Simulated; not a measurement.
## The 2H-WSTe monolayer between two gates

Wanted: Fermi level and gate voltage of the 2H-WSTe monolayer as it is charged.

Main program and level: unnamed code; plane-wave DFT, PBE-D3(BJ), built-in PAW.

## 1. The starting structure

The cell holds 3 atoms: 1 Te, 1 W and 1 S. Cell: a = 3.365 Å, b = 3.365 Å, c = 38.414 Å, α = 90.0°, β = 90.0°, γ = 120.0°. Vacuum lies along c.

## 2. Relaxation

The starting cell is a guess, so the in-plane lattice and the atoms are relaxed first, with the slab cut off from its images along the normal.

Input file input.yaml:

```yaml
crystal:
  lattice:
    - [3.365, 0.0, 0.0]
    - [-1.6825, 2.9141754837, 0.0]
    - [0.0, 0.0, 38.4136501903]
  atoms:
    - { symbol: Te, position: [0.3333333333, 0.6666666667, 0.4516623626] }
    - { symbol: W, position: [0.0, 0.0, 0.5062296511] }
    - { symbol: S, position: [0.3333333333, 0.6666666667, 0.5483376374] }
  periodic: [true, true, false]
kpoints:
  mp_grid: { grid: [12, 12, 1] }
hamiltonian:
  xc: pbe
  dispersion: d3bj
scf:
  occupations: { method: fermi_dirac, width: 0.05 }
  convergence: { dr2_threshold: 1.0e-09 }
relax:
  f_tol: 0.004
  max_steps: 90
  cell: {}
output:
  write_potential: true
  write_density: true
  volumetric_format: npy
```

Started as:

```bash
$ dft run input.yaml --threads 4 --pin off --max-ram 8192MiB --backend cpu --events-out ev --progress --plain --runs-dir out
```

Numbers of over 12 decimals in the logs are rounded to 6 here.

What it wrote:

```text
Warning: relax.cell: scf.convergence.dr2_threshold = 1e-9 eV is looser than the 1.59519992445e-10 eV advised for a relaxation that steers and ends on the stress (1e-10 eV for each atom of the cell: 3, times the square of relax.cell.stress_2d_tol = 0.05 N/m over 13.7 Å (the atoms' height at the walk's start and 5 Å past either face), 3.646e-2 GPa, over a crystal's default 0.05). What an SCF threshold leaves in a stress goes as its square root, and in the free energy as the threshold itself, and one threshold admits the most on a small cell: [figures from the program's tests cut] Set scf.convergence.dr2_threshold to 1.59519992445e-10 eV or tighter. [rest of the remark cut]
Engine: dft, x86_64-unknown-linux-gnu
Pseudopotentials: kind: paw
Pseudopotential: Te, paw, valence charge 16, recommended cutoff 420 eV (normal), Te.paw
Pseudopotential: W, paw, valence charge 14, recommended cutoff 420 eV (normal), W.paw
Pseudopotential: S, paw, valence charge 6, recommended cutoff 420 eV (normal), S.paw
Functional definition: PBE
  parameter kappa = 0.804
  parameter beta = 0.066725
  exchange = pbe_x(kappa = kappa, mu = beta*pi^2/3)
  correlation = pbe_c(beta = beta)
Crystal: 3 atoms, lattice volume = 376.692 Å³
Basis set: ecut = 420 eV, 7413 PW (Γ), exchange–correlation on 48×48×540 points (8 copies of the dense FFT grid, shifted against one another)
Bands: 22, of which v1, the nominal top of the filled ones, is band 18 counted from 1 (17 counted from 0)
Symmetry: 6 space group operations
Space group: P3m1 (ITA 156), of the structure as read, at distance tolerance 7.2e-5 Å
k-points: 19 of 144 (time reversal used)
Non-local potential: Te, projectors of the file, l = 0: 2, l = 1: 2, l = 2: 2, l = 3: 2
Non-local potential: W, projectors of the file, l = 0: 3, l = 1: 2, l = 2: 2, l = 3: 1
Non-local potential: S, projectors of the file, l = 0: 2, l = 1: 2, l = 2: 2
PAW form: soft (Blöchl's): semilocal exchange-correlation on the pseudo side does not see the compensation charge
PAW one-centre angular grid: Te, 590 points (default); XC on 64 Gauss nodes
PAW one-centre angular grid: W, 590 points (default); XC on 64 Gauss nodes
PAW one-centre angular grid: S, 110 points (default); XC on 64 Gauss nodes
Initial density: superposition of atomic densities (neutral atoms: chi_scale 0, normalization atom), corrected by the library's trained network
Initial wavefunctions: pseudopotential atomic-orbital guess
Functional: x = pbe(κ = 0.804, μ = 0.219515), c = pbe(β = 0.066725)
SCF iter   1: F=—  HF=-18268.600224 eV  |F-HF|=—  |Δ(HF+E_count)|=         —  Δρ=2.60e-3  dr2=6.66e-2  ethr=1.77e-3  ⟨swp⟩=15.5  Hψ=3480  notcnv=0
preconditioner: auto → Resta (q_TF=auto, 1.845 Å⁻¹)  ε∞=2.2  [insulator: Δε(μ)=1.219 eV  Ē_g=7.304 eV  σ=0.050 eV  W_gap=1.00  n_scr=22 (ndim 8)  ℏωp=8.1 eV  f_vac=0.795  D(μ)=0.00/eV (n_scr^D=0)  ε∞_Penn≈2.2  vacuum switching on, ρ_ref=3.9e-3 e/Å³]
SCF iter   2: F=—  HF=-18268.621880 eV  |F-HF|=—  |Δ(HF+E_count)|=   2.17e-2  Δρ=2.62e-3  dr2=3.33e-1  ethr=1.85e-4  ⟨swp⟩=4.5  Hψ=1098  notcnv=0  recentre
SCF iter   3: F=—  HF=-18268.599575 eV  |F-HF|=—  |Δ(HF+E_count)|=   2.23e-2  Δρ=1.77e-3  dr2=2.19e-2  ethr=1.85e-4  ⟨swp⟩=3.6  Hψ=716  notcnv=0
SCF iter   4: F=—  HF=-18268.600693 eV  |F-HF|=—  |Δ(HF+E_count)|=   1.12e-3  Δρ=8.30e-4  dr2=1.81e-3  ethr=6.08e-5  ⟨swp⟩=2.0  Hψ=624  notcnv=0
SCF iter   5: F=—  HF=-18268.601913 eV  |F-HF|=—  |Δ(HF+E_count)|=   1.22e-3  Δρ=2.03e-4  dr2=2.71e-4  ethr=5.02e-6  ⟨swp⟩=3.1  Hψ=908  notcnv=0
SCF iter   6: F=—  HF=-18268.601875 eV  |F-HF|=—  |Δ(HF+E_count)|=   3.80e-5  Δρ=7.71e-5  dr2=5.44e-5  ethr=7.52e-7  ⟨swp⟩=3.6  Hψ=901  notcnv=0
SCF iter   7: F=—  HF=-18268.601897 eV  |F-HF|=—  |Δ(HF+E_count)|=   2.20e-5  Δρ=4.00e-5  dr2=1.39e-5  ethr=1.51e-7  ⟨swp⟩=3.3  Hψ=785  notcnv=0
SCF iter   8: F=—  HF=-18268.601901 eV  |F-HF|=—  |Δ(HF+E_count)|=   3.93e-6  Δρ=2.21e-5  dr2=5.82e-6  ethr=3.87e-8  ⟨swp⟩=3.1  Hψ=858  notcnv=0
SCF iter   9: F=—  HF=-18268.601896 eV  |F-HF|=—  |Δ(HF+E_count)|=   5.35e-6  Δρ=1.37e-5  dr2=2.01e-6  ethr=1.62e-8  ⟨swp⟩=2.1  Hψ=618  notcnv=0
SCF iter  10: F=—  HF=-18268.601820 eV  |F-HF|=—  |Δ(HF+E_count)|=   7.58e-5  Δρ=3.73e-6  dr2=1.61e-7  ethr=5.58e-9  ⟨swp⟩=3.2  Hψ=757  notcnv=0
SCF iter  11: F=—  HF=-18268.601820 eV  |F-HF|=—  |Δ(HF+E_count)|=   1.14e-8  Δρ=6.53e-7  dr2=3.61e-9  ethr=4.48e-10  ⟨swp⟩=3.4  Hψ=905  notcnv=0
SCF iter  12: F=-18268.601820 eV  HF=-18268.601820 eV  |F-HF|=9.60e-10  |Δ(HF+E_count)|=  7.02e-10  Δρ=1.76e-7  dr2=2.73e-10  ethr=2.78e-12  ⟨swp⟩=14.1  Hψ=3775  notcnv=0
SCF 1 converged in 12 iterations: F = -18268.601820 eV  dr2 = 2.73e-10
  greatest PAW one-centre occupation: 1.000 electrons in one spin orbital (limit 2), on the W atom at site 1 (counted from 0), in its partial waves of l = 0
relax step   1: F+E_penalty+E_count = -18268.60181974 eV  Δ(F+E_penalty+E_count) = +0.000e0 eV  max|allowed force component| = 2.163e0 eV/Å  Δτ_max = 0.0000 Å  P = -5.914 N/m  Ω = 376.692 Å³  fix = [c, alpha, beta]  reactions: c +0.000 N/m  (12 SCF iters, accepted)
Crystal: 3 atoms, lattice volume = 372.976 Å³
Basis set: ecut = 420 eV, 7353 PW (Γ), exchange–correlation on 48×48×540 points (8 copies of the dense FFT grid, shifted against one another)
Initial density: handed on by an earlier stage of this run
Initial wavefunctions: those handed on with the density
iter 1 solved again at ethr=7.04e-4 eV; its pass at ethr=3.10e-3 eV (dr2=2.53e-1 eV) is discarded
SCF iter   1: F=—  HF=-18269.024707 eV  |F-HF|=—  |Δ(HF+E_count)|=         —  Δρ=6.05e-3  dr2=2.58e-1  ethr=7.04e-4  ⟨swp⟩=2.0  Hψ=3864  notcnv=0
preconditioner: auto → Resta (q_TF=auto, 1.848 Å⁻¹)  ε∞=2.1  [insulator: Δε(μ)=1.253 eV  Ē_g=7.856 eV  σ=0.050 eV  W_gap=1.00  n_scr=22 (ndim 8)  ℏωp=8.2 eV  f_vac=0.806  D(μ)=0.00/eV (n_scr^D=0)  ε∞_Penn≈2.1  vacuum switching on, ρ_ref=4.5e-3 e/Å³]
SCF iter   2: F=—  HF=-18269.022118 eV  |F-HF|=—  |Δ(HF+E_count)|=   2.59e-3  Δρ=4.46e-3  dr2=3.15e-1  ethr=7.04e-4  ⟨swp⟩=4.1  Hψ=887  notcnv=0
SCF iter   3: F=—  HF=-18268.984201 eV  |F-HF|=—  |Δ(HF+E_count)|=   3.79e-2  Δρ=2.08e-3  dr2=2.98e-2  ethr=7.04e-4  ⟨swp⟩=3.5  Hψ=779  notcnv=0
SCF iter   4: F=—  HF=-18268.984703 eV  |F-HF|=—  |Δ(HF+E_count)|=   5.02e-4  Δρ=1.29e-3  dr2=3.28e-2  ethr=8.27e-5  ⟨swp⟩=3.2  Hψ=780  notcnv=0
SCF iter   5: F=—  HF=-18268.981551 eV  |F-HF|=—  |Δ(HF+E_count)|=   3.15e-3  Δρ=3.51e-4  dr2=6.66e-4  ethr=8.27e-5  ⟨swp⟩=2.3  Hψ=575  notcnv=0
SCF iter   6: F=—  HF=-18268.981802 eV  |F-HF|=—  |Δ(HF+E_count)|=   2.51e-4  Δρ=2.07e-4  dr2=4.03e-4  ethr=1.85e-6  ⟨swp⟩=3.5  Hψ=901  notcnv=0
[...]
Crystal: 3 atoms, lattice volume = 369.489 Å³
Basis set: ecut = 420 eV, 7317 PW (Γ), exchange–correlation on 48×48×540 points (8 copies of the dense FFT grid, shifted against one another)
iter 1 solved again at ethr=1.78e-5 eV; its pass at ethr=3.10e-3 eV (dr2=6.42e-3 eV) is discarded
SCF iter   1: F=—  HF=-18269.000840 eV  |F-HF|=—  |Δ(HF+E_count)|=         —  Δρ=1.07e-3  dr2=6.55e-3  ethr=1.78e-5  ⟨swp⟩=3.1  Hψ=3753  notcnv=0
preconditioner: auto → Resta (q_TF=auto, 1.851 Å⁻¹)  ε∞=2.1  [insulator: Δε(μ)=1.372 eV  Ē_g=7.908 eV  σ=0.050 eV  W_gap=1.00  n_scr=22 (ndim 8)  ℏωp=8.2 eV  f_vac=0.802  D(μ)=0.00/eV (n_scr^D=0)  ε∞_Penn≈2.1  vacuum switching on, ρ_ref=4.5e-3 e/Å³]
SCF iter   2: F=—  HF=-18269.000809 eV  |F-HF|=—  |Δ(HF+E_count)|=   3.15e-5  Δρ=6.57e-4  dr2=1.15e-2  ethr=1.78e-5  ⟨swp⟩=2.6  Hψ=748  notcnv=0
SCF iter   3: F=—  HF=-18269.000026 eV  |F-HF|=—  |Δ(HF+E_count)|=   7.83e-4  Δρ=4.25e-4  dr2=2.91e-3  ethr=1.78e-5  ⟨swp⟩=2.9  Hψ=681  notcnv=0
SCF iter   4: F=—  HF=-18268.999827 eV  |F-HF|=—  |Δ(HF+E_count)|=   1.99e-4  Δρ=2.82e-4  dr2=4.96e-4  ethr=8.10e-6  ⟨swp⟩=2.4  Hψ=569  notcnv=0
SCF iter   5: F=—  HF=-18268.999775 eV  |F-HF|=—  |Δ(HF+E_count)|=   5.16e-5  Δρ=9.33e-5  dr2=3.12e-5  ethr=1.38e-6  ⟨swp⟩=3.3  Hψ=690  notcnv=0
SCF iter   6: F=—  HF=-18268.999792 eV  |F-HF|=—  |Δ(HF+E_count)|=   1.67e-5  Δρ=2.18e-5  dr2=1.30e-6  ethr=8.67e-8  ⟨swp⟩=3.2  Hψ=826  notcnv=0
SCF iter   7: F=—  HF=-18268.999716 eV  |F-HF|=—  |Δ(HF+E_count)|=   7.59e-5  Δρ=4.48e-6  dr2=1.56e-7  ethr=3.62e-9  ⟨swp⟩=3.7  Hψ=867  notcnv=0
SCF iter   8: F=—  HF=-18268.999716 eV  |F-HF|=—  |Δ(HF+E_count)|=   3.55e-8  Δρ=1.16e-6  dr2=9.89e-9  ethr=4.34e-10  ⟨swp⟩=3.2  Hψ=736  notcnv=0
SCF iter   9: F=-18268.999716 eV  HF=-18268.999716 eV  |F-HF|=1.68e-9  |Δ(HF+E_count)|=   6.61e-9  Δρ=3.73e-7  dr2=7.57e-10  ethr=2.78e-12  ⟨swp⟩=11.9  Hψ=4186  notcnv=0
SCF 3 converged in 9 iterations: F = -18268.999716 eV  dr2 = 7.57e-10
relax step   3: F+E_penalty+E_count = -18268.99971595 eV  Δ(F+E_penalty+E_count) = -1.802e-2 eV  max|allowed force component| = 1.129e-1 eV/Å  Δτ_max = 0.0397 Å  P = -0.373 N/m  Ω = 369.489 Å³  energy of the carried Pulay correction = +2.273e-4 eV  fix = [c, alpha, beta]  reactions: c +0.000 N/m  (9 SCF iters, accepted)
[...]
relax step   4: F+E_penalty+E_count = -18269.00057175 eV  Δ(F+E_penalty+E_count) = -8.558e-4 eV  max|allowed force component| = 1.112e-2 eV/Å  Δτ_max = 0.0056 Å  P = +0.021 N/m  Ω = 368.720 Å³  energy of the carried Pulay correction = +2.518e-4 eV  fix = [c, alpha, beta]  reactions: c +0.000 N/m  (8 SCF iters, accepted)
[...]
relax step   5: F+E_penalty+E_count = -18269.00057247 eV  Δ(F+E_penalty+E_count) = -7.171e-7 eV  max|allowed force component| = 3.066e-4 eV/Å  Δτ_max = 0.0003 Å  P = -0.001 N/m  Ω = 368.819 Å³  energy of the carried Pulay correction = +2.487e-4 eV  fix = [c, alpha, beta]  reactions: c -0.000 N/m  (6 SCF iters, accepted)
Initial wavefunctions: pseudopotential atomic-orbital guess (no wavefunctions were taken with the density)
iter 1 solved again at ethr=1.32e-7 eV; its pass at ethr=3.10e-3 eV (dr2=4.75e-5 eV) is discarded
SCF iter   1: F=—  HF=-18269.000361 eV  |F-HF|=—  |Δ(HF+E_count)|=         —  Δρ=1.36e-5  dr2=9.47e-8  ethr=1.32e-7  ⟨swp⟩=6.4  Hψ=5596  notcnv=0
SCF iter   2: F=—  HF=-18269.000305 eV  |F-HF|=—  |Δ(HF+E_count)|=   5.61e-5  Δρ=6.90e-6  dr2=2.66e-8  ethr=2.63e-10  ⟨swp⟩=4.6  Hψ=1263  notcnv=0
SCF iter   3: F=—  HF=-18269.000305 eV  |F-HF|=—  |Δ(HF+E_count)|=   3.46e-8  Δρ=1.72e-6  dr2=1.19e-7  ethr=7.38e-11  ⟨swp⟩=3.1  Hψ=881  notcnv=0  recentre
SCF iter   4: F=—  HF=-18269.000305 eV  |F-HF|=—  |Δ(HF+E_count)|=   9.27e-9  Δρ=9.29e-7  dr2=2.36e-9  ethr=7.38e-11  ⟨swp⟩=3.1  Hψ=641  notcnv=0
SCF iter   5: F=-18269.000305 eV  HF=-18269.000305 eV  |F-HF|=2.55e-11  |Δ(HF+E_count)|=  5.13e-10  Δρ=2.31e-7  dr2=1.17e-10  ethr=2.78e-12  ⟨swp⟩=17.8  Hψ=3848  notcnv=0
SCF 6 converged in 5 iterations: F = -18269.000305 eV  dr2 = 1.17e-10
relax step   6: F+E_penalty+E_count = -18269.00030484 eV  Δ(F+E_penalty+E_count) = +2.676e-4 eV  max|allowed force component| = 3.019e-4 eV/Å  Δτ_max = 0.0000 Å  P = +0.001 N/m  Ω = 368.819 Å³  fix = [c, alpha, beta]  reactions: c +0.000 N/m  stress off target by 1.20e-3 N/m on what of the cell is left free  SCF on the basis re-selected at this cell (its energy is not comparable with the rows above)  (5 SCF iters)
basis re-selected at this cell: Δ(F+E_penalty+E_count) = +2.676e-4 eV, ΔP = +0.002 N/m vs the last step (what re-selecting the basis moved, of the pressure what is left beyond the Pulay correction that the steps carried, after the strain that the cell walked since its last selection, with what the two solves' SCF thresholds leave and, on support functions, any second-order correction that the steps lacked; it is no m [...]
WARN: The output density's exchange-correlation potential varies sharply where the density is thin. Do not read a vacuum level from v_tot or v_xc, or from such a field of the output density. On a cell that repeats whose density bears no net charge and no dipole along the vacuum's axis use v_es (v_loc + v_h of the components); under efield.dipole_correction with no amplitude use v_es + v_field, which holds any externa [...]
SCF converged after 5 iterations
Free energy (F): -18269.000305 eV
Harris-Foulkes:  -18269.000305 eV  (|F-HF|=2.55e-11)
Internal energy: -18269.000305 eV  (E = F + TS)
E sigma→0 (E₀):  -18269.000305 eV
Entropy (-TS):   -0.000000 eV (-0.000 meV/atom)
Fermi energy:    -4.385165 eV
--- Per-component energies (eV) ---
  E_band       = -1018.717081
  E_kinetic    = 739.706019
  E_local      = -99901.700043  (includes V_loc(G=0)·N_el)
  E_nonlocal   = -280.536542
  E_hartree    = 49683.005764
  E_xc         = -488.978493
  E_vxc        = -431.287055  (∫ρ·V_xc dr)
  E_paw        = -13825.758821  (= ΣΔE_a)
  E_vpaw       = -510.911919  (= ΣTr[D̂ρ^β])
  E_aug_tail   = -0.000252  (compensation charges beyond the density's cutoff)
  E_ewald      = 45806.314405
  E_disp       = -1.052342  (pairwise vdW)
  E_smearing   = -0.000000  (= −TS)
  E_closure    = -0.000000  (closes the sum)
  Σ components = -18269.000305   (vs F -18269.000305, Δ=0.00e0)
--- Forces (eV/Å), atoms counted from 1 ---
  atom   1  Te     0.00000000    -0.00000000     0.00004002
  atom   2  W     -0.00000000     0.00000000    -0.00030205
  atom   3  S     -0.00000000     0.00000000     0.00026143
  max |Σ_I F_I| component: 5.98e-7 eV/Å
--- 2D stress c σ (N/m, compression-positive) ---
        0.001196      -0.000000      -0.000000
        0.000000       0.001196       0.000000
       -0.000000       0.000000       0.000000
  P = ½ c Tr σ = 0.0012 N/m
--- Band table (eV; the first three rows and the last of 19) ---
  k-point 0: bands = [... 14 lower, -7.8090, -5.8823, -5.8823, -5.0408, -2.2771, -2.2771, -1.4376, -1.2376]
  k-point 1: bands = [... 14 lower, -7.6376, -6.0965, -5.9824, -5.0736, -2.4045, -2.2054, -1.9027, -1.3509]
  k-point 2: bands = [... 14 lower, -7.7335, -6.6066, -6.1387, -5.3105, -2.9647, -2.3216, -2.2939, -1.3480]
  k-point 18: bands = [... 14 lower, -8.6856, -8.5140, -7.2460, -5.2954, -3.6246, -2.5857, -1.6446, -0.3197]
  the weakly bound empty levels are not read free of the cell's end (no_gap_told)
--- Relaxed structure (5 steps of the walk, 5 accepted, 1 SCFs on fresh bases) ---
  F+E_penalty+E_count = -18269.00030484 eV   max|allowed force component| = 3.019e-4 eV/Å   (the final SCF, on the basis selected at the relaxed cell)
  cell:  # Å, volume = 368.8186 Å³
    - [3.329648, 0, 0]
    - [-1.664824, 2.883560, 0]
    - [0, 0, 38.4136501903]
  atoms:
    - { symbol: Te, position: [0.333333, 0.666667, 0.455868] }
    - { symbol: W, position: [0, -3.700743415524894e-17, 0.505816] }
    - { symbol: S, position: [0.333333, 0.666667, 0.544546] }
```

It took 57 s on 4 threads of Intel Xeon at 2.50GHz (Skylake/Cascade Lake), shared host; peak memory 0.75 GiB.

Relaxation path:

```
step  energy less that of the first step (eV)  largest force component (eV/Å)  volume (Å³)
   1                                   0.0000                          2.1632       376.69
   2                                  -0.3799                          0.8004       372.98
   3                                  -0.3979                          0.1129       369.49
   4                                  -0.3988                          0.0111       368.72
   5                                  -0.3988                          0.0003       368.82
  6*                                  -0.3985                          0.0003       368.82
```

Relaxation steps marked * repeat the geometry before them on a plane-wave basis chosen anew for their cell, so energy and pressure can jump there.

The run keeps the 6 symmetry operations that it works with, so distortions that break them were not tested.

```
cell as run  before  after  change
      a (Å)   3.365  3.330  -1.1 %
      b (Å)   3.365  3.330  -1.1 %
```

The atoms that moved most (Å, along periodic axes as changes of fractional coordinates times the final cell, across vacuum about the mean position):

| atom | dx | dy | dz | length |
| --- | --- | --- | --- | --- |
| Te1 | 0.000 | 0.000 | 0.162 | 0.162 |
| S3 | 0.000 | 0.000 | -0.146 | 0.146 |
| W2 | 0.000 | 0.000 | -0.016 | 0.016 |

The relaxed structure:

```xyz
3
Lattice="3.3296 0.0000 0.0000 -1.6648 2.8836 0.0000 0.0000 0.0000 38.4137" Properties=species:S:1:pos:R:3
Te    0.0000    1.9224   17.5116
W     0.0000    0.0000   19.4302
S     0.0000    1.9224   20.9180
```

The lattice constant a goes from 3.365 to 3.330 Å.

(Continued in part 2 of 4.)

[Logs are printed without paths, hosts, clocks, repeated set-up lines and the standing remarks that a program may print on its own settings, such as how far it seeks lower states.]

[Hosts, paths, dates, database ids (printed as entryN), source tags and the programs' standing remarks are cut or masked in the printed files.]

[Maps of the electrostatic potential energy from the program leave out the sawtooth potential of an applied field or a dipole correction, so their vacuum need not be flat; planar profiles and work functions include it.]
